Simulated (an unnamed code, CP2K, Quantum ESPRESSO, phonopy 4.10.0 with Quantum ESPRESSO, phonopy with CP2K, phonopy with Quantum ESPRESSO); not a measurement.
## HfSi3 (Fm-3m): what a setting does to phonons from forces: from forces to phonons, Quantum ESPRESSO LDA (own cell)

phonopy 4.10.0 with Quantum ESPRESSO 7.5; DFT LDA, scalar-relativistic, plane waves, JTH PAW pseudopotentials.

The structure was built from a prototype and need not be the compound's stable phase.

Symmetry: Fm-3m, No. 225, cubic system. Conventional cell: a = 6.338 Å, b = 6.338 Å, c = 6.338 Å, α = 90.00°, β = 90.00°, γ = 90.00°. Nearest to Hf lie 14 Si at 2.74 to 3.17 Å. Nearest to Si lie 8 Si at 2.74 Å and 6 Hf at 3.17 Å. Nearest to Si lie 4 Hf at 2.74 Å and 4 Si at 2.74 Å. Farther neighbours are not listed.

Numbers from this step:

| Property | Result |
| --- | --- |
| highest optical zone-centre mode (no LO-TO term) | 169.3 cm⁻¹ |
| lowest optical zone-centre mode | -47.87 cm⁻¹ |

No LO-TO term; unit eigenvectors of the mass-weighted matrix. The modes at Γ (shares of kinetic energy by element, %) (negative means imaginary):

```tsv
mode	frequency (cm⁻¹)	symmetry	Hf %	Si %
1	-47.9	T1u	7	93
2	-47.9	T1u	7	93
3	-47.9	T1u	7	93
4	0.0	T1u	68	32
5	0.0	T1u	68	32
6	0.0	T1u	68	32
7	156.4	T1u	25	75
8	156.4	T1u	25	75
9	156.4	T1u	25	75
10	169.3	T2g	0	100
11	169.3	T2g	0	100
12	169.3	T2g	0	100
```

Displacements in mode 1 (-47.9 cm⁻¹), the largest set to 1:
```
Hf1  0.00  0.02 -0.11
Si2  0.00 -0.18  1.00
Si3  0.00  0.03 -0.14
Si4  0.00  0.03 -0.14
```

Displacements in mode 10 (169.3 cm⁻¹), the largest set to 1:
```
Hf1  0.00  0.00  0.00
Si2  0.00  0.00  0.00
Si3  0.00  0.24  1.00
Si4  0.00 -0.24 -1.00
```

The lowest optical mode at Γ is imaginary, 48i cm⁻¹.

**Question.** Which input gives these results?

The system, level and task follow from the heading and the kind of results. Meshes, cutoffs and thresholds can't be read from the results; these are the ones that the run used.

phonons.py

```python
import numpy as np
import phonopy

ph = phonopy.load('phonopy_disp.yaml', produce_fc=False, is_nac=False)
f = np.load('forces.npy')
ph.forces = f - f.mean(axis=1, keepdims=True)
ph.produce_force_constants()
ph.symmetrize_force_constants()
ph.run_qpoints([[0, 0, 0]])
print('THz', np.round(ph.qpoints.frequencies[0], 3))
ph.set_irreps([0, 0, 0], degeneracy_tolerance=0.05)
ph.show_irreps()
```

Launch:

```bash
> python phonons.py
```

Run time: 5.4 min on 4 threads of Arm Neoverse V1, shared host (Quantum ESPRESSO, forces on displaced supercells, LDA, HfSi3, 4 atoms, k-mesh 12×12×12, supercell 1×1×1).

[Host names and launcher messages were left out of these logs when they were recorded.]

[Logs are printed without paths, hosts, clocks, repeated set-up lines and the standing remarks that a program may print on its own settings, such as how far it seeks lower states.]

[Hosts, paths, dates, database ids (printed as entryN), source tags and the programs' standing remarks are cut or masked in the printed files.]
